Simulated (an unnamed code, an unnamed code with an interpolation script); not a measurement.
**From a coarse GW mesh to bands everywhere: KRb2BiF6 (Fm-3m)**

Wanted: quasiparticle gap and band widths of KRb2BiF6 (Fm-3m) over the whole zone.

Calculated with the unnamed code; LDA, Wannier functions and G0W0, plane waves, PAW.

## (1) Set-up

The structure is cubic, space group Fm-3m (No. 225). The conventional cell has a = 9.369 Å, b = 9.369 Å, c = 9.369 Å, α = 90.00°, β = 90.00°, γ = 90.00°. K has 6 F at 2.48 Å nearest. Rb has 12 F at 3.32 Å nearest. Bi has 6 F at 2.20 Å nearest. F has 1 Bi at 2.20 Å and 1 K at 2.48 Å and 4 Rb at 3.32 Å nearest. Farther neighbours and most contacts between anions are not listed.

As a file:

```cif
data_structure
_symmetry_space_group_name_H-M 'P 1'
_symmetry_Int_Tables_number 1
_cell_length_a 6.6249
_cell_length_b 6.6249
_cell_length_c 6.6249
_cell_angle_alpha 60.000
_cell_angle_beta 60.000
_cell_angle_gamma 60.000
_cell_volume 205.60
loop_
_atom_site_label
_atom_site_type_symbol
_atom_site_fract_x
_atom_site_fract_y
_atom_site_fract_z
_atom_site_occupancy
K1 K 0.50000 0.50000 0.50000 1
Rb2 Rb 0.25000 0.25000 0.25000 1
Rb3 Rb 0.75000 0.75000 0.75000 1
Bi4 Bi 0.00000 0.00000 0.00000 1
F5 F 0.76500 0.23500 0.23500 1
F6 F 0.23500 0.76500 0.23500 1
F7 F 0.23500 0.76500 0.76500 1
F8 F 0.76500 0.23500 0.76500 1
F9 F 0.23500 0.23500 0.76500 1
F10 F 0.76500 0.76500 0.23500 1
```

The cell and positions come from the Crystallography Open Database and are kept as given unless a step says otherwise. Spin-orbit coupling is left out unless a step names it.

## (2) LDA bands

The cheap functional maps the bands first; the places of the edges decide which points the dearer methods must see.

This step: DFT, LDA, plane waves, PAW; PAW set soft_1.

File input.yaml:

```yaml
crystal:
  lattice:
    - [0.0, 4.6845, 4.6845]
    - [4.6845, 0.0, 4.6845]
    - [4.6845, 4.6845, 0.0]
  atoms:
    - { symbol: K, position: [0.5, 0.5, 0.5] }
    - { symbol: Rb, position: [0.25, 0.25, 0.25] }
    - { symbol: Rb, position: [0.75, 0.75, 0.75] }
    - { symbol: Bi, position: [0.0, 0.0, 0.0] }
    - { symbol: F, position: [0.765, 0.235, 0.235] }
    - { symbol: F, position: [0.235, 0.765, 0.235] }
    - { symbol: F, position: [0.235, 0.765, 0.765] }
    - { symbol: F, position: [0.765, 0.235, 0.765] }
    - { symbol: F, position: [0.235, 0.235, 0.765] }
    - { symbol: F, position: [0.765, 0.765, 0.235] }
kpoints:
  mp_grid: { grid: [4, 4, 4] }
  band_path:
    path:
      - [[0.0, 0.0, 0.0], [0.5, 0.0, 0.5], [0.625, 0.25, 0.625]]
      - [[0.375, 0.375, 0.75], [0.0, 0.0, 0.0], [0.5, 0.5, 0.5], [0.5, 0.25, 0.75], [0.5, 0.0, 0.5]]
    npoints: 10
hamiltonian:
  xc: lda
  pseudopotentials: { kind: paw, paw: { folder: soft_1 }, xc_functional: pbe }
scf:
  occupations: { method: fermi_dirac, width: 0.02 }
  n_extra_bands: 109
output:
  eigenvalues: true
  forces: true
  stress: true
  fatbands: true
  write_density: true
  write_potential: true
  elf: true
  volumetric_format: npy
```

Run with:

```bash
> dft run input.yaml --threads 2 --pin off --max-ram 92160MiB --backend cuda --events-out ev --progress --plain --runs-dir out --devices 1 --max-vram 13GiB
```

Numbers of over 12 decimals in the logs are rounded to 6 here.

Output:

```text
scf.n_extra_bands = 109 over 42 filled bands (N_el = 84.0): the run solves 151 bands
GPUs: using 1 of 1 available (devices: 1).
Engine: dft, x86_64-unknown-linux-gnu
Pseudopotentials: kind: paw
Pseudopotential: K, paw, valence charge 9, recommended cutoff 420 eV (normal), soft_1/K.paw
Pseudopotential: Rb, paw, valence charge 9, recommended cutoff 420 eV (normal), soft_1/Rb.paw
Pseudopotential: Bi, paw, valence charge 15, recommended cutoff 420 eV (normal), soft_1/Bi.paw
Pseudopotential: F, paw, valence charge 7, recommended cutoff 420 eV (normal), soft_1/F.paw
Functional definition: SPW92
  exchange = slater_x
  correlation = pw_c
device memory: the entry about to start is reckoned to put 4.5 GiB on a device that reports 54.6 GiB free (of which the cap on the GPU budget leaves the run 13.0 GiB)
GPU FFT provider: cuFFT
GPU libraries: cuBLAS 13.8.2, cuFFT 12.4.0, cuSOLVER 12.3.4
Crystal: 10 atoms, lattice volume = 205.598 Å³
Basis set: ecut = 420 eV, 4015 PW (Γ)
Bands: 151, of which v1, the nominal top of the filled ones, is band 42 counted from 1 (41 counted from 0)
Symmetry: 48 space group operations
Space group: Fm-3m (ITA 225), of the structure as read, at distance tolerance 5.9e-5 Å
k-points: 8 of 64
Non-local potential: K, projectors of the file, l = 0: 3, l = 1: 2, l = 2: 2
Non-local potential: Rb, projectors of the file, l = 0: 3, l = 1: 2, l = 2: 2
Non-local potential: Bi, projectors of the file, l = 0: 2, l = 1: 2, l = 2: 2, l = 3: 1
Non-local potential: F, projectors of the file, l = 0: 2, l = 1: 2, l = 2: 1
PAW form: soft (Blöchl's): semilocal exchange-correlation on the pseudo side does not see the compensation charge
PAW frozen core: K, regenerated for the run's functional, and the local potential with it (the file was generated under x = pbe(κ = 0.804, μ = 0.219515), c = pbe(β = 0.066725))
PAW frozen core: Rb, regenerated for the run's functional, and the local potential with it (the file was generated under x = pbe(κ = 0.804, μ = 0.219515), c = pbe(β = 0.066725))
PAW frozen core: Bi, regenerated for the run's functional, and the local potential with it (the file was generated under x = pbe(κ = 0.804, μ = 0.219515), c = pbe(β = 0.066725))
PAW frozen core: F, regenerated for the run's functional, and the local potential with it (the file was generated under x = pbe(κ = 0.804, μ = 0.219515), c = pbe(β = 0.066725))
PAW one-centre angular grid: K, 110 points (default); XC on 64 Gauss nodes
PAW one-centre angular grid: Rb, 110 points (default); XC on 64 Gauss nodes
PAW one-centre angular grid: Bi, 590 points (default); XC on 64 Gauss nodes
PAW one-centre angular grid: F, 110 points (default); XC on 64 Gauss nodes
Initial density: superposition of atomic densities (chi_scale 0.1, normalization cell, long waves kept (reshape's long-wave potential 0.02 eV rms))
Initial wavefunctions: pseudopotential atomic-orbital guess
GPU buffer pool allocated for 91125 grid points (all kernels)
GPU transforms: local potential and band sums: pruned to the plane-wave sphere, on 45×45×45
Functional: x = slater, c = lda
SCF iter   1: F=—  HF=-24708.975719 eV  |F-HF|=—  |Δ(HF+E_count)|=         —  Δρ=1.47e-1  dr2=4.02e1  ethr=3.10e-3  ⟨swp⟩=5.2  Hψ=5520  notcnv=0  defer=594
preconditioner: auto → Resta (q_TF=auto, 2.350 Å⁻¹)  ε∞=1.6  [insulator: Δε(μ)=1.993 eV  Ē_g=28.018 eV  σ=0.020 eV  W_gap=1.00  n_scr=58 (ndim 8)  ℏωp=21.4 eV  f_vac=0.013  D(μ)=0.00/eV (n_scr^D=0)  ε∞_Penn≈1.6]
SCF iter   2: F=—  HF=-24700.144004 eV  |F-HF|=—  |Δ(HF+E_count)|=    8.83e0  Δρ=8.93e-2  dr2=9.83e0  ethr=3.10e-3  ⟨swp⟩=3.0  Hψ=1807  notcnv=0  defer=828
SCF iter   3: F=—  HF=-24697.528190 eV  |F-HF|=—  |Δ(HF+E_count)|=    2.62e0  Δρ=1.44e-2  dr2=5.34e-1  ethr=3.10e-3  ⟨swp⟩=2.0  Hψ=1732  notcnv=0  defer=828
SCF iter   4: F=—  HF=-24697.417400 eV  |F-HF|=—  |Δ(HF+E_count)|=   1.11e-1  Δρ=4.51e-3  dr2=3.59e-2  ethr=6.35e-4  ⟨swp⟩=2.1  Hψ=846  notcnv=0  defer=828
SCF iter   5: F=—  HF=-24697.415777 eV  |F-HF|=—  |Δ(HF+E_count)|=   1.62e-3  Δρ=1.40e-3  dr2=3.22e-3  ethr=4.27e-5  ⟨swp⟩=3.0  Hψ=593  notcnv=0  defer=828
SCF iter   6: F=—  HF=-24697.415288 eV  |F-HF|=—  |Δ(HF+E_count)|=   4.89e-4  Δρ=3.39e-4  dr2=2.46e-4  ethr=3.83e-6  ⟨swp⟩=2.0  Hψ=548  notcnv=0  defer=828
SCF iter   7: F=—  HF=-24697.415231 eV  |F-HF|=—  |Δ(HF+E_count)|=   5.67e-5  Δρ=5.13e-5  dr2=7.26e-6  ethr=2.93e-7  ⟨swp⟩=2.0  Hψ=524  notcnv=0  defer=828
SCF iter   8: F=—  HF=-24697.415467 eV  |F-HF|=—  |Δ(HF+E_count)|=   2.36e-4  Δρ=1.05e-5  dr2=2.53e-7  ethr=8.64e-9  ⟨swp⟩=2.0  Hψ=1307  notcnv=0  defer=828
SCF iter   9: F=-24697.415467 eV  HF=-24697.415467 eV  |F-HF|=5.49e-9  |Δ(HF+E_count)|=   2.16e-8  Δρ=2.06e-6  dr2=1.19e-8  ethr=1.19e-10  ⟨swp⟩=19.6  Hψ=11777  notcnv=0
SCF 1 converged in 9 iterations: F = -24697.415467 eV  dr2 = 1.19e-8
[...]
device memory: the entry about to start is reckoned to put 3.6 GiB on a device that reports 53.4 GiB free (of which the cap on the GPU budget leaves the run 13.0 GiB)
NSCF: frozen V_eff on 62 k-points
SCF converged after 9 iterations
Free energy (F): -24697.415467 eV
Harris-Foulkes:  -24697.415467 eV  (|F-HF|=5.49e-9)
Internal energy: -24697.415467 eV  (E = F + TS)
E sigma→0 (E₀):  -24697.415467 eV
Fermi energy:    5.460654 eV
--- Per-component energies (eV) ---
  E_band       = -642.409672
  E_kinetic    = 2048.676620
  E_local      = -7456.695211  (includes V_loc(G=0)·N_el)
  E_nonlocal   = 1349.068894
  E_hartree    = 2704.230678
  E_xc         = -985.054610
  E_vxc        = -1143.132135  (∫ρ·V_xc dr)
  E_paw        = -17296.499077  (= ΣΔE_a)
  E_vpaw       = -848.786520  (= ΣTr[D̂ρ^β])
  E_aug_tail   = 0.004367  (compensation charges beyond the density's cutoff)
  E_ewald      = -5062.621836
  E_core_change = 1.474707  (= ΣΔE_core)
  E_smearing   = -0.000000  (= −TS)
  E_closure    = -0.000000  (closes the sum)
  Σ components = -24697.415467   (vs F -24697.415467, Δ=0.00e0)
--- Forces (eV/Å), atoms counted from 1 ---
  atom   1  K      0.00000000    -0.00000000     0.00000000
  atom   2  Rb     0.00000000     0.00000000     0.00000000
  atom   3  Rb    -0.00000000     0.00000000    -0.00000000
  atom   4  Bi     0.00000000    -0.00000000     0.00000000
  atom   5  F      0.43252573    -0.00000000    -0.00000000
  atom   6  F      0.00000000     0.43252573    -0.00000000
  atom   7  F     -0.43252573     0.00000000    -0.00000000
  atom   8  F     -0.00000000    -0.43252573    -0.00000000
  atom   9  F      0.00000000     0.00000000     0.43252573
  atom  10  F     -0.00000000     0.00000000    -0.43252573
  max |Σ_I F_I| component: 5.66e-17 eV/Å
--- Stress (GPa, compression-positive) ---
       -0.331515      -0.000000      -0.000000
       -0.000000      -0.331515      -0.000000
        0.000000       0.000000      -0.331515
  P = ⅓ Tr σ = -0.3315 GPa (-3.315 kbar)
--- Band table (eV; the first three rows and the last of 8) ---
  k-point 0: bands = [... 38 lower, 0.9351, 0.9351, 0.9351, 2.7619, 7.6231, 8.4877, 8.4877, 8.4877, ... 105 higher]
  k-point 1: bands = [... 38 lower, 0.8718, 0.8718, 0.8938, 3.0313, 7.6970, 8.6184, 8.6184, 8.9031, ... 105 higher]
  k-point 2: bands = [... 38 lower, 0.8147, 0.8147, 0.8354, 3.2740, 7.8447, 8.7574, 8.7574, 9.2351, ... 105 higher]
  k-point 7: bands = [... 38 lower, 0.6368, 0.8244, 0.8244, 3.1331, 8.4754, 8.4754, 8.7659, 10.2988, ... 105 higher]
```

Elapsed: 14 s, on 1 × NVIDIA H100 80GB HBM3 (shared by 6 runs) with 2 threads of AMD EPYC 7R13 (Zen 3), shared host; peak memory 1.1 GiB; 19 s of CPU time.

Numbers from this step:

```yaml
pressure: -0.3315 GPa
filled_bands: 42
gap: 4.349 eV
valence_top_at: L
conduction_bottom_at: Γ
least_direct_gap: 4.571 eV
```

The gap is indirect, with the least direct gap 0.22 eV higher.

The electronic bands at the labelled points (eV, zero at the top of the highest nominally filled band):

```tsv
point	band 39	band 40	band 41	band 42	band 43	band 44	band 45	band 46
Γ	-2.34	-2.34	-2.34	-0.51	4.35	5.21	5.21	5.21
halfway	-2.46	-2.46	-2.34	-0.26	4.45	5.44	5.44	5.90
X	-2.63	-2.63	-2.35	-0.25	4.82	5.70	5.70	6.64
halfway	-2.62	-2.61	-2.36	-0.22	4.87	5.56	5.69	6.70
U	-2.58	-2.55	-2.39	-0.15	5.01	5.26	5.65	6.73
jump to K	-2.58	-2.55	-2.39	-0.15	5.01	5.26	5.65	6.73
halfway	-2.44	-2.42	-2.39	-0.18	4.49	5.37	5.39	5.88
Γ	-2.34	-2.34	-2.34	-0.51	4.35	5.21	5.21	5.21
halfway	-2.40	-2.40	-2.38	-0.24	4.42	5.34	5.34	5.63
L	-2.46	-2.46	-2.44	0.00	4.57	5.48	5.48	5.96
halfway	-2.54	-2.46	-2.45	-0.07	4.82	5.29	5.55	6.50
W	-2.64	-2.45	-2.45	-0.14	5.20	5.20	5.49	7.02
halfway	-2.63	-2.56	-2.37	-0.19	4.93	5.53	5.59	6.77
X	-2.63	-2.63	-2.35	-0.25	4.82	5.70	5.70	6.64
```

ELF in the ac plane of the conventional cell at fractional y = 0.000, with atoms of K and Bi and F within 0.2 Å of it. It is the smooth field of the valence electrons, not physical close to the nuclei.

Ten even steps from '0' (0.00) to '9' (0.85), each cell a mean:
```
23437889615998982388884342
34325898403899951278872244
32102454200244310035531123
65300010000122210001100146
88620000003688752000001588
69840000026988974000002698
89730000026887973000001589
65310000003688751000000246
11000122101234310023200001
76301577512343321367630157
99713899733433442689851499
79824887843323243787871598
89823888843422343788961599
99512788722443432589840389
43100355311233210245420024
22100011001466530001000012
87520000015888862000000368
89740000026986984000002698
79730000015898973000002688
87510000002466531000000368
43100232000011100012210123
33213676301577630157751234
34426898514999971389973343
32437878715987982488784332
```
Columns run along a (9.4 Å), rows up along c (9.4 Å), edges of the conventional cell, whose origin can differ from the input's. Atoms in or near the plane, at fractional coordinates: K at (0.50, 0.00), K at (0.00, 0.50), Bi at (0.00, 0.00), Bi at (0.50, 0.50), F at (0.24, 0.00), F at (0.74, 0.50), F at (0.77, 0.00), F at (0.27, 0.50), F at (0.00, 0.24), F at (0.50, 0.74), F at (0.50, 0.27), F at (0.00, 0.76).

Valence density in the ac plane of the conventional cell at fractional y = 0.000, with atoms of K and Bi and F within 0.2 Å of it. It is the smooth field of the valence electrons, not physical close to the nuclei.

Ten even steps from '0' (0 e/Å³) to '9' (12 e/Å³), each cell a mean:
```
53101472000123200015620024
21000010000011000001100002
00000000000000000000000000
00000000000000000000000000
52000000000011000000000003
93000000000157200000000017
41000000000169300000000003
00000000000022100000000000
00000000000000000000000000
00000000000001000000000000
21000022100133200023100002
32000178200256410169400013
32000156200245310147200012
10000011000022100001000001
00000000000000000000000000
00000000000000000000000000
10000000000035200000000001
72000000000179300000000015
93000000000034100000000016
21000000000000000000000002
00000000000000000000000000
10000000000000000000000000
32000231000022100002210013
64101694000133200017820025
```
Columns run along a (9.4 Å), rows up along c (9.4 Å), edges of the conventional cell, whose origin can differ from the input's. Atoms in or near the plane, at fractional coordinates: K at (0.50, 0.00), K at (0.00, 0.50), Bi at (0.00, 0.00), Bi at (0.50, 0.50), F at (0.24, 0.00), F at (0.74, 0.50), F at (0.77, 0.00), F at (0.27, 0.50), F at (0.00, 0.24), F at (0.50, 0.74), F at (0.50, 0.27), F at (0.00, 0.76).

## (3) Wannier functions (Bi:6p F:2p Rb:5s) on 8×8×8

Localised functions give a small Hamiltonian that interpolates between mesh points at no cost.

This step: maximally localised Wannier functions, LDA, plane waves, PAW; PAW set soft_1.

input.yaml, the sections that differ from step 2:

```yaml
kpoints:
  mp_grid: { grid: [4, 4, 4] }
scf:
  occupations: { method: fixed }
  n_extra_bands: 109
output:
  wannier:
    kmesh: [8, 8, 8]
    projections:
      - { species: Bi, l: p, shell: 6 }
      - { species: F, l: p, shell: 2 }
      - { species: Rb, l: s, shell: 5 }
    minimise: true
    write_hr: true
    seedname: w
    conv_tol: 1.0e-06
    max_iter: 20000
    stability_check: false
    disentanglement:
      window: [-1.48, 12.62]
      frozen_window: [-1.48, 9.62]
      conv_tol: 1.0e-08
# crystal, hamiltonian: as in step 2
```

Output:

```text
[...]
GPUs: using 1 of 1 available (devices: 1).
[...]
GPU FFT provider: cuFFT
GPU libraries: cuBLAS 13.8.2, cuFFT 12.4.0, cuSOLVER 12.3.4
Crystal: 10 atoms, lattice volume = 205.598 Å³
Basis set: ecut = 420 eV, 4015 PW (Γ)
Bands: 151, of which v1, the nominal top of the filled ones, is band 42 counted from 1 (41 counted from 0)
Symmetry: 48 space group operations
[...]
k-points: 8 of 64
[...]
GPU buffer pool allocated for 91125 grid points (all kernels)
[...]
SCF iter   1: F=—  HF=-24708.976116 eV  |F-HF|=—  |Δ(HF+E_count)|=         —  Δρ=1.48e-1  dr2=4.03e1  ethr=3.10e-3  ⟨swp⟩=4.2  Hψ=4278  notcnv=0  defer=813
[...]
SCF iter   9: F=-24697.415467 eV  HF=-24697.415467 eV  |F-HF|=5.86e-9  |Δ(HF+E_count)|=   2.03e-8  Δρ=2.10e-6  dr2=1.24e-8  ethr=1.19e-10  ⟨swp⟩=12.5  Hψ=9789  notcnv=0
SCF 1 converged in 9 iterations: F = -24697.415467 eV  dr2 = 1.24e-8
[...]
NSCF: frozen V_eff on 8 k-points
the band table was solved once the SCF had ended and its energy, with any forces and stress, was formed, with the checks that follow a solve (4201 applications of the Hamiltonian). They found nothing against the state; the energy, forces and stress were not computed again (output.eigenvalues in the input reference)
[...]
the Wannier pass solved 32 of the 512 points of its mesh, and has the states at the others by symmetry: states obtained by the crystal's operations at points that were solved too leave a residual of 4.38e-13 eV (read by the count's bands and the next), within 5.56e-6 eV
SCF converged after 9 iterations
Free energy (F): -24697.415467 eV
[...]
Internal energy: -24697.415467 eV  (E = F + TS)
E sigma→0 (E₀):  -24697.415467 eV
Fermi energy:    3.274018 eV
[...]
--- Band table (eV; the first three rows and the last of 8) ---
  k-point 0: bands = [... 38 lower, 0.9351, 0.9351, 0.9351, 2.7619, 7.6231, 8.4877, 8.4877, 8.4877, ... 105 higher]
  k-point 1: bands = [... 38 lower, 0.8718, 0.8718, 0.8938, 3.0313, 7.6970, 8.6184, 8.6184, 8.9031, ... 105 higher]
  k-point 2: bands = [... 38 lower, 0.8147, 0.8147, 0.8354, 3.2740, 7.8447, 8.7574, 8.7574, 9.2351, ... 105 higher]
  k-point 7: bands = [... 38 lower, 0.6368, 0.8244, 0.8244, 3.1331, 8.4754, 8.4754, 8.7659, 10.2988, ... 105 higher]
Wannier search: line search 1 of at most 20000: gauge-dependent spread (as the search counts it) 3.2031697 Å², largest recent change 5.4e-1 Å² against conv_tol 1.0e-6 Å², 0 stops escaped
```

Elapsed: 31 s, on 1 × NVIDIA H100 80GB HBM3 (shared by 6 runs) with 2 threads; peak memory 2.5 GiB.

Numbers from this step:

```yaml
gauge_invariant_spread: 42.89 Å²
diagonal_spread: 0.1027 Å²
off_diagonal_spread: 2.053 Å²
total_spread: 45.05 Å²
least_projectability: 0.4528
localisation_steps: 67
disentanglement_steps: 118
r_m_s_interpolation_error: 5.19e-4 eV
r_m_s_error_near_the_gap: 0.001139 eV
```

Near the gap the model misses directly solved bands by 1.1 meV r.m.s. and by 12 meV at most in the window tested. This tests the starting bands, not the corrections carried with them.

Wannier functions, by row:

```tsv
function	x (Å)	y (Å)	z (Å)	spread (Å²)	nearest atom	distance (Å)
1	0	0	0	4.437	Bi4	0
2	0	0	0	4.437	Bi4	0
3	0	0	0	4.437	Bi4	0
4	2.192	4.684	4.685	0.679	F5	0.01
5	2.166	4.684	4.684	1.273	F5	0.036
6	2.192	4.685	4.684	0.679	F5	0.01
7	4.684	2.192	4.684	0.679	F6	0.01
8	4.685	2.192	4.684	0.679	F6	0.01
9	4.684	2.166	4.684	1.273	F6	0.036
10	7.177	4.684	4.685	0.679	F7	0.01
11	7.203	4.684	4.684	1.273	F7	0.036
12	7.177	4.684	4.684	0.679	F7	0.01
13	4.684	7.177	4.685	0.679	F8	0.01
14	4.684	7.177	4.684	0.679	F8	0.01
15	4.685	7.203	4.684	1.273	F8	0.036
16	4.685	4.684	2.166	1.273	F9	0.036
17	4.684	4.684	2.192	0.679	F9	0.01
18	4.685	4.684	2.192	0.679	F9	0.01
19	4.685	4.684	7.203	1.273	F10	0.036
20	4.685	4.684	7.177	0.679	F10	0.01
21	4.684	4.685	7.177	0.679	F10	0.01
22	2.342	2.342	2.342	7.976	Rb2	0
23	7.027	7.027	7.027	7.976	Rb3	0
```

Frozen up to 6.35 eV; above it the model need not follow the bands. Electronic bands along the path, in eV, zero at the valence-band top:

```tsv
point	band 39	band 40	band 41	band 42	band 43	band 44	band 45	band 46
Γ	-2.34	-2.34	-2.34	-0.51	4.35	5.21	5.21	5.21
halfway	-2.46	-2.46	-2.34	-0.26	4.45	5.44	5.44	5.90
X	-2.63	-2.63	-2.35	-0.25	4.82	5.70	5.70	6.71
halfway	-2.62	-2.61	-2.36	-0.22	4.87	5.56	5.69	6.80
U	-2.58	-2.55	-2.39	-0.15	5.01	5.26	5.65	6.87
jump to K	-2.58	-2.55	-2.39	-0.15	5.01	5.26	5.65	6.87
halfway	-2.44	-2.42	-2.39	-0.18	4.49	5.37	5.39	5.88
Γ	-2.34	-2.34	-2.34	-0.51	4.35	5.21	5.21	5.21
halfway	-2.40	-2.40	-2.38	-0.24	4.42	5.34	5.34	5.63
L	-2.46	-2.46	-2.44	0.00	4.57	5.48	5.48	5.96
halfway	-2.54	-2.46	-2.45	-0.07	4.82	5.29	5.55	6.55
W	-2.64	-2.45	-2.45	-0.14	5.20	5.20	5.49	7.20
halfway	-2.63	-2.56	-2.37	-0.19	4.93	5.53	5.59	6.90
X	-2.63	-2.63	-2.35	-0.25	4.82	5.70	5.70	6.71
```

The same for Kohn-Sham, solved directly:

```tsv
point	band 39	band 40	band 41	band 42	band 43	band 44	band 45	band 46
Γ	-2.34	-2.34	-2.34	-0.51	4.35	5.21	5.21	5.21
X	-2.63	-2.63	-2.35	-0.25	4.82	5.70	5.70	6.64
U	-2.58	-2.55	-2.39	-0.15	5.01	5.26	5.65	6.73
K	-2.58	-2.55	-2.39	-0.15	5.01	5.26	5.65	6.73
Γ	-2.34	-2.34	-2.34	-0.51	4.35	5.21	5.21	5.21
L	-2.46	-2.46	-2.44	0.00	4.57	5.48	5.48	5.96
W	-2.64	-2.45	-2.45	-0.14	5.20	5.20	5.49	7.02
X	-2.63	-2.63	-2.35	-0.25	4.82	5.70	5.70	6.64
```

[end of part 1 of 2]

[Paths, hosts, dates, memory and timing lines, banners, echoed tables and standing remarks are left out of the program output.]

[Logs are printed without paths, hosts, clocks, repeated set-up lines and the standing remarks that a program may print on its own settings, such as how far it seeks lower states.]

[Runs of the session that timed out or met a known fault of the program may be left out.]

[Hosts, paths, dates, database ids (printed as entryN), source tags and the programs' standing remarks are cut or masked in the printed files.]
